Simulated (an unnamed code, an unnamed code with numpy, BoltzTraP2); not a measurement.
# Carriers in KYSe2 (invented, CuAu-ordered zincblende type), part 3 of 3

How do electrons and holes move in KYSe2 (invented, CuAu-ordered zincblende type)? Find the band edges, their curvature and the transport coefficients against doping.

unnamed code; DFT LDA, scalar-relativistic, plane waves, PAW.

So far, gap on the ground-state mesh (eV): step 2 (a first look on a coarse mesh) 1.78; step 3 (rough relaxation) 2.54; step 4 (relaxing the structure) 2.53; step 5 (tight relaxation) 2.53; step 7 (effective masses) 2.53.

## Step 8: Boltzmann transport at constant relaxation time

Boltzmann transport with one relaxation time: doping only moves the chemical potential, and τ drops out of the Seebeck and Hall coefficients.

This step: DFT LDA, scalar-relativistic, plane waves, PAW (unnamed code with numpy post-processing).

Numbers from this step:

```yaml
hole_density_of_states_mass_at_300_k: 5.73 m_e, all valleys
electron_density_of_states_mass_at_300_k: 0.987 m_e, all valleys; rough where light
gap_used: 2.528 eV
```

Rigid bands, constant relaxation time; rows that the mesh does not resolve are left out; y agrees with x. Transport, by row, the first 40 of 48 rows:

| T (K) | doping (cm^-3, + holes) | mu - E_VBM (eV) | S x (uV/K) | S z (uV/K) | sigma/tau x (1/(Ω m s)) | sigma/tau z (1/(Ω m s)) | kappa_e/tau x (W/(m K s)) | kappa_e/tau z (W/(m K s)) | S² sigma/tau x (W/(m K² s)) | S² sigma/tau z (W/(m K² s)) | R_H, B along z (cm³/C) | Lorenz number (1e-8 V²/K²) | conductivity mass (m_e) | minority/majority carriers | mean S with tau ~ 1/DOS (uV/K) |
| --- | --- | --- | --- | --- | --- | --- | --- | --- | --- | --- | --- | --- | --- | --- | --- |
| 300 | -1.00e21 | 2.671 | -96.3 | -68.9 | 2.72e19 | 3.23e18 | 1.62e14 | 2.10e13 | 2.53e11 | 1.54e10 | -0.00735 | 2 | 1.47 | 4.70e-46 | -65.6 |
| 300 | -3.00e20 | 2.608 | -179.8 | -112.1 | 8.43e18 | 1.50e18 | 4.93e13 | 9.34e12 | 2.72e11 | 1.89e10 | -0.0274 | 1.96 | 1.38 | 1.70e-44 | -5.5 |
| 300 | -1.00e20 | 2.571 | -247.7 | -157.3 | 3.07e18 | 7.60e17 | 2.10e13 | 4.54e12 | 1.89e11 | 1.88e10 | -0.0875 | 2.24 | 1.22 | 2.20e-43 | -43.8 |
| 300 | -3.00e19 | 2.536 | -321.7 | -224.2 | 1.02e18 | 3.13e17 | 8.13e12 | 1.80e12 | 1.05e11 | 1.57e10 | -0.298 | 2.57 | 1.08 | 2.90e-42 | -123.8 |
| 300 | -1.00e19 | 2.506 | -399.8 | -302 | 3.58e17 | 1.20e17 | 3.07e12 | 6.79e11 | 5.72e10 | 1.10e10 | -0.897 | 2.72 | 1.01 | 2.70e-41 | -207.8 |
| 300 | -3.00e18 | 2.474 | -495.8 | -398.5 | 1.10e17 | 3.84e16 | 9.71e11 | 2.15e11 | 2.70e10 | 6.10e9 | -2.98 | 2.78 | 0.982 | 3.10e-40 | -306.8 |
| 300 | -1.00e18 | 2.446 | -588 | -490.9 | 3.69e16 | 1.31e16 | 3.29e11 | 7.27e10 | 1.28e10 | 3.15e9 | -8.95 | 2.8 | 0.972 | 2.80e-39 | -400 |
| 300 | -1.00e17 | 2.386 | -785.2 | -688.3 | 3.71e15 | 1.32e15 | 3.32e10 | 7.32e9 | 2.29e9 | 6.24e8 | -89.5 | 2.81 | 0.968 | 2.90e-37 | -597.7 |
| 300 | 1.00e17 | 0.2105 | 915.4 | 845.1 | 1.67e15 | 1.21e14 | 8.19e9 | 4.09e8 | 1.40e9 | 86200000 | 67.3 | 1.62 | 2.45 | 2.90e-37 | 867 |
| 300 | 1.00e18 | 0.151 | 717 | 646.7 | 1.67e16 | 1.21e15 | 8.19e10 | 4.09e9 | 8.57e9 | 5.04e8 | 6.73 | 1.62 | 2.45 | 2.90e-39 | 668.7 |
| 300 | 3.00e18 | 0.1225 | 622.3 | 552.1 | 5.00e16 | 3.61e15 | 2.46e11 | 1.23e10 | 1.94e10 | 1.10e9 | 2.24 | 1.62 | 2.45 | 3.20e-40 | 574.1 |
| 300 | 1.00e19 | 0.0912 | 518.7 | 448.5 | 1.67e17 | 1.20e16 | 8.20e11 | 4.09e10 | 4.48e10 | 2.41e9 | 0.672 | 1.62 | 2.45 | 2.80e-41 | 470.6 |
| 300 | 3.00e19 | 0.0623 | 424.4 | 354.2 | 5.00e17 | 3.54e16 | 2.46e12 | 1.23e11 | 9.00e10 | 4.44e9 | 0.223 | 1.63 | 2.45 | 3.10e-42 | 376.9 |
| 300 | 1.00e20 | 0.0295 | 321.8 | 252.1 | 1.66e18 | 1.12e17 | 8.24e12 | 4.08e11 | 1.72e11 | 7.13e9 | 0.0664 | 1.64 | 2.46 | 2.60e-43 | 276.2 |
| 300 | 3.00e20 | -0.0037 | 230.3 | 162.4 | 4.94e18 | 2.93e17 | 2.50e13 | 1.22e12 | 2.62e11 | 7.73e9 | 0.0217 | 1.68 | 2.49 | 2.40e-44 | 189.6 |
| 300 | 1.00e21 | -0.051 | 136.4 | 81.8 | 1.59e19 | 6.57e17 | 8.58e13 | 4.02e12 | 2.96e11 | 4.40e9 | 0.00625 | 1.8 | 2.61 | 1.20e-45 | 106.1 |
| 600 | -1.00e21 | 2.657 | -148.7 | -117.1 | 2.77e19 | 3.11e18 | 2.91e14 | 3.30e13 | 6.13e11 | 4.26e10 | -0.00701 | 1.75 | 1.44 | 4.80e-23 | -94.4 |
| 600 | -3.00e20 | 2.567 | -245.7 | -192.8 | 8.41e18 | 1.18e18 | 8.47e13 | 1.20e13 | 5.08e11 | 4.37e10 | -0.025 | 1.68 | 1.41 | 9.20e-22 | -114.9 |
| 600 | -1.00e20 | 2.502 | -335.4 | -271.3 | 2.85e18 | 4.51e17 | 2.91e13 | 4.53e12 | 3.21e11 | 3.32e10 | -0.0772 | 1.7 | 1.37 | 9.60e-21 | -179 |
| 600 | -3.00e19 | 2.437 | -436.2 | -367.1 | 8.65e17 | 1.45e17 | 8.96e12 | 1.44e12 | 1.65e11 | 1.96e10 | -0.261 | 1.72 | 1.35 | 1.10e-19 | -271.7 |
| 600 | -1.00e19 | 2.38 | -529.9 | -459.1 | 2.90e17 | 4.96e16 | 3.02e12 | 4.91e11 | 8.13e10 | 1.04e10 | -0.786 | 1.73 | 1.34 | 1.00e-18 | -363.2 |
| 600 | -3.00e18 | 2.317 | -633.2 | -561.9 | 8.70e16 | 1.50e16 | 9.08e11 | 1.48e11 | 3.49e10 | 4.74e9 | -2.62 | 1.73 | 1.34 | 1.10e-17 | -465.8 |
| 600 | -1.00e18 | 2.26 | -727.8 | -656.3 | 2.90e16 | 5.01e15 | 3.03e11 | 4.96e10 | 1.54e10 | 2.16e9 | -7.88 | 1.73 | 1.34 | 1.00e-16 | -560.1 |
| 600 | -1.00e17 | 2.141 | -926.2 | -854.6 | 2.90e15 | 5.02e14 | 3.03e10 | 4.96e9 | 2.49e9 | 3.67e8 | -78.8 | 1.73 | 1.34 | 1.00e-14 | -758.4 |
| 600 | 1.00e17 | 0.4761 | 984.2 | 968.8 | 1.48e15 | 7.02e13 | 1.11e10 | 1.08e9 | 1.43e9 | 65900000 | 65.2 | 1.29 | 2.8 | 1.00e-14 | 957.4 |
| 600 | 1.00e18 | 0.357 | 785.8 | 770.4 | 1.48e16 | 7.02e14 | 1.11e11 | 1.08e10 | 9.12e9 | 4.17e8 | 6.52 | 1.29 | 2.8 | 1.00e-16 | 759 |
| 600 | 3.00e18 | 0.3002 | 691.1 | 675.8 | 4.43e16 | 2.10e15 | 3.34e11 | 3.23e10 | 2.12e10 | 9.61e8 | 2.17 | 1.29 | 2.8 | 1.20e-17 | 664.3 |
| 600 | 1.00e19 | 0.2378 | 587.4 | 572.3 | 1.48e17 | 7.00e15 | 1.11e12 | 1.08e11 | 5.09e10 | 2.29e9 | 0.652 | 1.29 | 2.8 | 1.00e-18 | 560.7 |
| 600 | 3.00e19 | 0.1807 | 492.8 | 478.2 | 4.42e17 | 2.09e16 | 3.34e12 | 3.24e11 | 1.07e11 | 4.78e9 | 0.217 | 1.29 | 2.8 | 1.10e-19 | 466.3 |
| 600 | 1.00e20 | 0.1172 | 389.2 | 376.7 | 1.47e18 | 6.85e16 | 1.11e13 | 1.08e12 | 2.23e11 | 9.73e9 | 0.0651 | 1.29 | 2.81 | 1.00e-20 | 363.4 |
| 600 | 3.00e20 | 0.0568 | 295.1 | 288.6 | 4.37e18 | 1.96e17 | 3.33e13 | 3.26e12 | 3.81e11 | 1.64e10 | 0.0216 | 1.3 | 2.84 | 1.00e-21 | 271.3 |
| 600 | 1.00e21 | -0.0179 | 193.1 | 208.6 | 1.41e19 | 5.81e17 | 1.11e14 | 1.09e13 | 5.26e11 | 2.53e10 | 0.00645 | 1.34 | 2.94 | 7.30e-23 | 175.8 |
| 900 | -1.00e21 | 2.632 | -180.8 | -146.6 | 2.77e19 | 2.87e18 | 3.95e14 | 3.69e13 | 9.04e11 | 6.16e10 | -0.00671 | 1.58 | 1.45 | 3.20e-15 | -126.6 |
| 900 | -3.00e20 | 2.511 | -282.2 | -238.1 | 8.35e18 | 9.89e17 | 1.15e14 | 1.24e13 | 6.65e11 | 5.61e10 | -0.0234 | 1.52 | 1.43 | 5.10e-14 | -186.1 |
| 900 | -1.00e20 | 2.419 | -375.7 | -326.8 | 2.80e18 | 3.51e17 | 3.81e13 | 4.36e12 | 3.95e11 | 3.75e10 | -0.0713 | 1.5 | 1.42 | 5.00e-13 | -263.4 |
| 900 | -3.00e19 | 2.323 | -478.8 | -428 | 8.41e17 | 1.08e17 | 1.14e13 | 1.34e12 | 1.93e11 | 1.98e10 | -0.239 | 1.5 | 1.42 | 5.80e-12 | -360.7 |
| 900 | -1.00e19 | 2.237 | -573.3 | -521.9 | 2.81e17 | 3.64e16 | 3.81e12 | 4.49e11 | 9.22e10 | 9.90e9 | -0.719 | 1.5 | 1.41 | 5.30e-11 | -453.5 |
| 900 | -3.00e18 | 2.143 | -677 | -625.4 | 8.42e16 | 1.09e16 | 1.14e12 | 1.35e11 | 3.86e10 | 4.28e9 | -2.4 | 1.5 | 1.41 | 5.90e-10 | -556.6 |
| 900 | -1.00e18 | 2.058 | -771.6 | -720 | 2.81e16 | 3.65e15 | 3.82e11 | 4.50e10 | 1.67e10 | 1.89e9 | -7.2 | 1.5 | 1.41 | 5.30e-9 | -651.1 |
| 900 | -1.00e17 | 1.88 | -970 | -918.4 | 2.81e15 | 3.65e14 | 3.82e10 | 4.50e9 | 2.64e9 | 3.08e8 | -72 | 1.5 | 1.41 | 5.30e-7 | -849.4 |

Mean of the diagonal. Seebeck coefficient against p-type doping:

| p-type doping (cm^-3) | 300 K (μV/K) | 600 K (μV/K) | 900 K (μV/K) |
| --- | --- | --- | --- |
| 1.0e17 | 892 | 979 | 1031 |
| 1.0e18 | 694 | 781 | 832 |
| 3.0e18 | 599 | 686 | 738 |
| 1.0e19 | 495 | 582 | 634 |
| 3.0e19 | 401 | 488 | 540 |
| 1.0e20 | 299 | 385 | 436 |
| 3.0e20 | 208 | 293 | 343 |
| 1.0e21 | 118 | 198 | 243 |

The density of states has structure finer than the step of the table below, so its rows give means over 0.2 eV, whole bins alone (the curve runs from -1.5 to 4.02 eV). Peaks (eV: height): -1.08: 17.6, -0.70: 9.36, -0.36: 6.88, -0.16: 7.57, 3.30: 8.05, 3.98: 18.7.

Table of density of states by energy, zero at the valence-band maximum; means over each step:

energy (eV), density of states (states/eV/cell) and a bar:
```
     -1.4        8.2 #######################
     -1.2       10.5 ##############################
     -1.0        6.3 ##################
     -0.8        5.9 #################
     -0.6        4.6 #############
     -0.4        4.3 ############
     -0.2        5.0 ##############
      0.0        1.5 ####
      0.2        0.0 
      0.4        0.0 
      0.6        0.0 
      0.8        0.0 
      1.0        0.0 
      1.2        0.0 
      1.4        0.0 
      1.6        0.0 
      1.8        0.0 
      2.0        0.0 
      2.2        0.0 
      2.4        0.0 
      2.6        1.0 ###
      2.8        2.1 ######
      3.0        2.5 #######
      3.2        4.6 #############
      3.4        4.6 #############
      3.6        3.4 ##########
      3.8        3.4 ##########
```

Settings: bands on 14×14×8 points, 1174 star functions (5 a point), sums on 81×81×48; no shift of the gap.

The thermal density-of-states mass of electrons, 0.99 mₑ, differs from 0.41 mₑ from the curvature and the valley count: further valleys within a few kT add their states.

## Step 9: BoltzTraP2

BoltzTraP2 reads the same dense bands, as an independent check.

This step: DFT LDA, scalar-relativistic, plane waves, PAW; rigid bands, constant relaxation time (BoltzTraP2 26.3.1).

The run is started by

```
$ btp2 -vv -n 2 interpolate -m 5 -e -0.12 -E 0.12 boltztrap.boltztrap
$ btp2 -vv -n 2 integrate interpolation.bt2 300:1000:300
```

Numbers of over 12 decimals in the logs are rounded to 6 here.

The program printed:

```text
[... loader messages cut ...]
INFO    │ successfully loaded a VASP calculation
INFO    │ Fermi energy: 0.180094
INFO    │ Number of independent second-order linear response tensors: 2
INFO    │ Nvalence (before BANDANA) = 52.0
INFO    │ BANDANA output
INFO    │ 20 0.055565 0.071255 True
INFO    │ 21 0.066597 0.087964 True
INFO    │ 22 0.082884 0.096300 True
INFO    │ 23 0.089649 0.111656 True
INFO    │ 24 0.100514 0.133639 True
INFO    │ 25 0.111688 0.133639 True
INFO    │ 26 0.226547 0.271863 True
INFO    │ 27 0.229424 0.286127 True
INFO    │ 28 0.258615 0.289351 True
INFO    │ 29 0.279203 0.315018 True
INFO    │ 30 0.291306 0.338312 True
INFO    │ Nvalence (after BANDANA chops off low and high lying bands) = 12.0
INFO    │ there are 180 irreducible k points in the input
INFO    │ 900 irreducible k points have been requested
INFO    │ 16 unique rotations
INFO    │ 14400 total k points in the sphere
INFO    │ 1103 irreducible k points have been generated
INFO    │ the interpolation took 0.183 s
INFO    │ about to save the results to <dir>
INFO    │ saving the results took 0.0916 s
INFO    │ successfully loaded a BT2 calculation
INFO    │ Fermi energy: 0.180094
INFO    │ sucessfully loaded interpolation.bt2
INFO    │ rebuilding the bands took 0.46 s
INFO    │ computing the DOS took 0.236 s
INFO    │ smoothing the DOS took 0.000844 s
INFO    │ Temperatures: [300. 600. 900.]
INFO    │ Fermi level from DFT: 0.180094
INFO    │ Refined Fermi level: 0.180114
INFO    │ Intrinsic chemical potential for each T: [0.18011399 0.18011399 0.18011399]
INFO    │ Chemical potentials: [0.08192205 0.08239641 0.08287077 0.08334513 0.08381948 0.08429384
INFO    │  ...
INFO    │ computing the FD moments took 0.246 s
INFO    │ trace output file: interpolation.trace
INFO    │ conductivity/seebeck output file: interpolation.condtens
INFO    │ Hall coefficient output file: interpolation.halltens
INFO    │ JSON output file: interpolation.btj
```

It took 6.4 s on 2 threads of Arm Neoverse N1, shared host; peak memory 0.74 GiB.

Resolved: 1.6 or more steps of the interpolation mesh to the thermal or Fermi wavevector, and some 400 points in the thermal shell; interpolated between the rows of .condtens and .halltens to the stated doping; y agrees with x. Transport, by row:

| T (K) | doping (cm^-3, + holes) | mu - E_VBM (eV) | S x (uV/K) | S z (uV/K) | sigma/tau x (1/(Ω m s)) | sigma/tau z (1/(Ω m s)) | kappa_e/tau x (W/(m K s)) | kappa_e/tau z (W/(m K s)) | R_H xyz, B along z (cm³/C) | resolved by the mesh |
| --- | --- | --- | --- | --- | --- | --- | --- | --- | --- | --- |
| 300 | -1.00e21 | 2.671 | -94.2 | -65.1 | 2.73e19 | 3.15e18 | 1.62e14 | 2.10e13 | -0.00736 | yes |
| 300 | -3.00e20 | 2.608 | -180.4 | -111.5 | 8.44e18 | 1.50e18 | 4.85e13 | 9.18e12 | -0.0275 | yes |
| 300 | -1.00e20 | 2.571 | -250 | -152.5 | 3.03e18 | 7.64e17 | 2.05e13 | 4.68e12 | -0.0885 | no |
| 300 | -3.00e19 | 2.535 | -322.6 | -219.1 | 1.00e18 | 3.20e17 | 8.18e12 | 1.80e12 | -0.303 | yes |
| 300 | -1.00e19 | 2.505 | -398.4 | -299 | 3.54e17 | 1.24e17 | 3.14e12 | 6.59e11 | -0.909 | yes |
| 300 | -1.00e18 | 2.445 | -585.4 | -489.9 | 3.68e16 | 1.34e16 | 3.38e11 | 6.89e10 | -9.04 | yes |
| 300 | 1.00e18 | 0.1511 | 717 | 646.6 | 1.67e16 | 1.20e15 | 8.23e10 | 4.04e9 | 6.78 | yes |
| 300 | 1.00e19 | 0.0914 | 518.8 | 448.5 | 1.66e17 | 1.20e16 | 8.26e11 | 4.08e10 | 0.677 | yes |
| 300 | 3.00e19 | 0.0624 | 424.5 | 354.3 | 4.99e17 | 3.53e16 | 2.48e12 | 1.23e11 | 0.225 | yes |
| 300 | 1.00e20 | 0.0295 | 322 | 252.2 | 1.66e18 | 1.12e17 | 8.29e12 | 4.08e11 | 0.0668 | yes |
| 300 | 3.00e20 | -0.0038 | 230.7 | 162.5 | 4.95e18 | 2.93e17 | 2.50e13 | 1.22e12 | 0.0217 | yes |
| 300 | 1.00e21 | -0.0511 | 136.7 | 81.6 | 1.60e19 | 6.57e17 | 8.59e13 | 4.03e12 | 0.00625 | yes |
| 600 | -1.00e21 | 2.657 | -148.3 | -117.7 | 2.77e19 | 3.06e18 | 2.92e14 | 3.34e13 | -0.00703 | yes |
| 600 | -3.00e20 | 2.566 | -245.5 | -191.2 | 8.40e18 | 1.17e18 | 8.46e13 | 1.22e13 | -0.025 | yes |
| 600 | -1.00e20 | 2.502 | -335.3 | -268.7 | 2.84e18 | 4.51e17 | 2.91e13 | 4.61e12 | -0.0775 | yes |
| 600 | -3.00e19 | 2.437 | -436.1 | -364.2 | 8.62e17 | 1.46e17 | 8.95e12 | 1.47e12 | -0.262 | yes |
| 600 | -1.00e19 | 2.379 | -529.7 | -456.2 | 2.89e17 | 4.98e16 | 3.01e12 | 4.99e11 | -0.79 | yes |
| 600 | -1.00e18 | 2.26 | -727.6 | -653.4 | 2.89e16 | 5.04e15 | 3.02e11 | 5.03e10 | -7.92 | yes |
| 600 | 1.00e18 | 0.3571 | 785.6 | 770.1 | 1.48e16 | 7.02e14 | 1.11e11 | 1.07e10 | 6.54 | yes |
| 600 | 1.00e19 | 0.2379 | 587.3 | 572.2 | 1.48e17 | 7.01e15 | 1.11e12 | 1.08e11 | 0.654 | yes |
| 600 | 3.00e19 | 0.1807 | 492.7 | 478.2 | 4.43e17 | 2.09e16 | 3.33e12 | 3.23e11 | 0.218 | yes |
| 600 | 1.00e20 | 0.1172 | 389.1 | 376.7 | 1.47e18 | 6.86e16 | 1.11e13 | 1.08e12 | 0.0652 | yes |
| 600 | 3.00e20 | 0.0568 | 295 | 288.7 | 4.38e18 | 1.97e17 | 3.33e13 | 3.26e12 | 0.0217 | yes |
| 600 | 1.00e21 | -0.018 | 192.9 | 208.7 | 1.41e19 | 5.81e17 | 1.10e14 | 1.09e13 | 0.00647 | yes |
| 900 | -1.00e21 | 2.632 | -180.8 | -147.5 | 2.76e19 | 2.84e18 | 3.96e14 | 3.71e13 | -0.00672 | yes |
| 900 | -3.00e20 | 2.511 | -282.2 | -237.9 | 8.34e18 | 9.83e17 | 1.15e14 | 1.26e13 | -0.0234 | yes |
| 900 | -1.00e20 | 2.419 | -375.6 | -326.1 | 2.79e18 | 3.50e17 | 3.81e13 | 4.43e12 | -0.0715 | yes |
| 900 | -3.00e19 | 2.323 | -478.8 | -427.2 | 8.40e17 | 1.08e17 | 1.14e13 | 1.36e12 | -0.24 | yes |
| 900 | -1.00e19 | 2.237 | -573.2 | -521 | 2.80e17 | 3.62e16 | 3.82e12 | 4.56e11 | -0.721 | yes |
| 900 | -1.00e18 | 2.058 | -771.5 | -718.9 | 2.80e16 | 3.64e15 | 3.80e11 | 4.53e10 | -7.22 | yes |
| 900 | 1.00e18 | 0.58 | 814.3 | 868 | 1.30e16 | 6.79e14 | 1.16e11 | 1.60e10 | 7.04 | yes |
| 900 | 1.00e19 | 0.4013 | 615.9 | 669.8 | 1.30e17 | 6.79e15 | 1.16e12 | 1.60e11 | 0.704 | yes |
| 900 | 3.00e19 | 0.3158 | 521.2 | 575.5 | 3.90e17 | 2.03e16 | 3.47e12 | 4.79e11 | 0.235 | yes |
| 900 | 1.00e20 | 0.2213 | 417.4 | 473.2 | 1.30e18 | 6.76e16 | 1.16e13 | 1.59e12 | 0.0705 | yes |
| 900 | 3.00e20 | 0.1329 | 322.6 | 382.4 | 3.85e18 | 2.01e17 | 3.47e13 | 4.72e12 | 0.0236 | yes |
| 900 | 1.00e21 | 0.0281 | 218.4 | 291 | 1.24e19 | 6.62e17 | 1.15e14 | 1.51e13 | 0.00717 | yes |

Where its mesh resolves the carriers it lies within 3 µV/K of the own sums, in the mean over directions.

## Step 10: Outcome

```
gap                                                      : 2.528 eV, direct
valence-band maximum                                     : Γ
conduction-band minimum                                  : Γ
electron masses (mₑ)                                     : 0.352, 0.352, 0.558
hole masses along [100], from the top branch down (mₑ)   : 5.51, 0.461
hole masses along [001], from the top branch down (mₑ)   : 7.44, 7.44
Seebeck coefficient at 300 K, n-type 1e19 cm⁻³ (x, y, z) : -400, -400, -302 µV/K
Seebeck coefficient at 300 K, p-type 1e19 cm⁻³ (x, y, z) : 519, 519, 448 µV/K
```

In words: KYSe2 (invented, CuAu-ordered zincblende type) has a direct gap of 2.53 eV at this level, from Γ to Γ, with conductivity masses of 0.40 mₑ (from the curvature) for electrons and 2.5 mₑ (thermal average) for holes. The thermal electron mass at 300 K is 0.97 mₑ, far from the curvature value, so the band is not a simple parabola over kT or further valleys take part. The conduction valley is anisotropic: its heaviest mass is 1.6 times its lightest. A second conduction valley lies only 0.078 eV higher and fills at high doping or temperature. The valence top is 2-fold degenerate, so holes have several branches whose masses depend on direction. At 1e20 cm⁻³ and 300 K the power factor over τ is about equal for electrons and holes. BoltzTraP2 and the finer own interpolation differ by 0 µV/K in the median over 35 shared points, 3 at most. Between 1e17 and 1e18 cm⁻³ the Seebeck coefficient of holes falls by 198 µV/K, the (k/e) ln 10 = 198 µV/K a decade of a non-degenerate gas. At 300 K and 1e18 cm⁻³ the electrons give a Lorenz number of 2.80e-8 V²/K², against 1.86e-8 for one parabolic band: non-parabolic or further bands raise it, and so does an edge that the interpolation resolves poorly, so the value is rough. The order of the valleys is fragile: by their volume potentials in LDA the M valley drops below the Γ valley at a volume change of about -3.6 %. Semilocal functionals usually give gaps that are too small, and light masses that are too light along with them. Spin–orbit coupling is left out, which can shift and split bands of the heavier elements. The structure was built on a prototype and is not known to exist; its stability against other structures was not tested.

[Launcher and loader lines and one remark on files are left out of these logs.]

[Logs are printed without paths, hosts, clocks, repeated set-up lines and the standing remarks that a program may print on its own settings, such as how far it seeks lower states.]

[Hosts, paths, dates, database ids (printed as entryN), source tags and the programs' standing remarks are cut or masked in the printed files.]
